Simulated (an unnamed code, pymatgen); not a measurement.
# What cell gives these lines?

A single-phase powder gives the lines below with Cu Kα (mean) X-rays, λ = 1.54184 Å. It contains Au, S and H. Its calculated density is 5.32 g/cm³.

Calculated pattern (pymatgen): kinematic powder X-ray diffraction, neutral independent atoms without anomalous dispersion, Lorentz-polarisation factor of an unpolarised beam without monochromator, no thermal factor. Listed are lines of intensity 0.5 or more between 0° and 45°, the first 20.

2θ in degrees (relative intensity): 15.430 (100), 22.822 (2.7), 24.384 (29), 24.683 (22), 26.539 (32), 27.323 (15), 27.626 (1.6), 28.446 (12), 30.562 (26), 31.149 (8.0), 31.615 (8.3), 31.729 (11), 33.399 (21), 35.214 (0.8), 36.046 (16), 37.365 (0.6), 37.441 (9.5), 40.571 (7.5), 40.599 (7.4), 41.251 (10)

**Task.** Index the lines, give the cell and say what the absences tell of the space group.

A cell with triclinic axes accounts for every line: 1/d² = h²a*² + k²b*² + l²c*² + 2kl b*c* cos α* + 2hl a*c* cos β* + 2hk a*b* cos γ*. Least squares over the listed lines gives a*² = 0.050562, b*² = 0.030324, c*² = 0.025393, 2b*c* cos α* = 0.003519, 2a*c* cos β* = 0.000912 and 2a*b* cos γ* = 0.015026 Å⁻².

| 2θ (°) | 1/d² obs | hkl | 1/d² calc |
| --- | --- | --- | --- |
| 15.430 | 0.03032 | 010 | 0.03032 |
| 22.822 | 0.06586 | 1 -1 0 | 0.06586 |
| 24.384 | 0.07504 | 1 0 -1 | 0.07504 |
| 24.683 | 0.07687 | 101 | 0.07687 |
| 26.539 | 0.08865 | 1 -1 1 | 0.08864 |
| 27.323 | 0.09386 | -1 1 1 | 0.09386 |
| 27.626 | 0.09591 | 110 | 0.09591 |
| 28.446 | 0.10157 | 002 | 0.10157 |
| 30.562 | 0.11687 | 1 1 -1 | 0.11687 |
| 31.149 | 0.12129 | 020 | 0.12130 |
| 31.615 | 0.12486 | 0 1 -2 | 0.12486 |
| 31.729 | 0.12574 | 111 | 0.12574 |
| 33.399 | 0.13893 | 012 | 0.13893 |
| 35.214 | 0.15395 | 102 | 0.15396 |
| 36.046 | 0.16107 | 1 -2 1 | 0.16107 |
| 37.365 | 0.17265 | -1 1 2 | 0.17265 |
| 37.441 | 0.17332 | -1 2 1 | 0.17333 |
| 40.571 | 0.20225 | 200 | 0.20225 |
| 40.599 | 0.20252 | 2 -1 0 | 0.20252 |
| 41.251 | 0.20879 | 0 2 -2 | 0.20879 |

Cell: a = 4.5314 Å, b = 5.8626 Å, c = 6.2881 Å, α = 93.56°, β = 90.03°, γ = 101.04°; volume 163.6 Å³. Any other cell of this lattice indexes as well.

In the true structure no condition holds for general hkl: the lattice is primitive. The space group sets no further condition on zones or rows. Absences alone leave P1 and P-1; intensities must choose among them.

The cell's mass is ρV/1.6605 = 524 u, which 2 × HAuS2 (262.10 u each) matches.

Structure used (HAuS2, P-1 (no. 2)):

| site | atom | x | y | z |
| --- | --- | --- | --- | --- |
| 1h | Au | 1/2 | 1/2 | 1/2 |
| 1c | Au | 0 | 1/2 | 0 |
| 2i | S | 0.9009 | 0.7259 | 0.3135 |
| 2i | S | 0.3144 | 0.2881 | 0.1765 |
| 2i | H | 0.9127 | 0.8783 | 0.7472 |

The structure is made up (other elements in a known structure type) and was relaxed with DFT (PBE) in that symmetry; it need not be stable.

What the underlying runs cost (HAuS2), all on 4 threads of Intel Xeon Platinum 8559C (Emerald Rapids), shared host:

| program | run | level | atoms | k-mesh | cutoff | wall time |
| --- | --- | --- | --- | --- | --- | --- |
| pymatgen | X-ray powder pattern | – | – | – | – | 1.2 s |
| unnamed code | cell relaxation | PBE | 8 | 6×5×4 | 420 eV | 77 s |

[A formula made up here can match a known compound.]
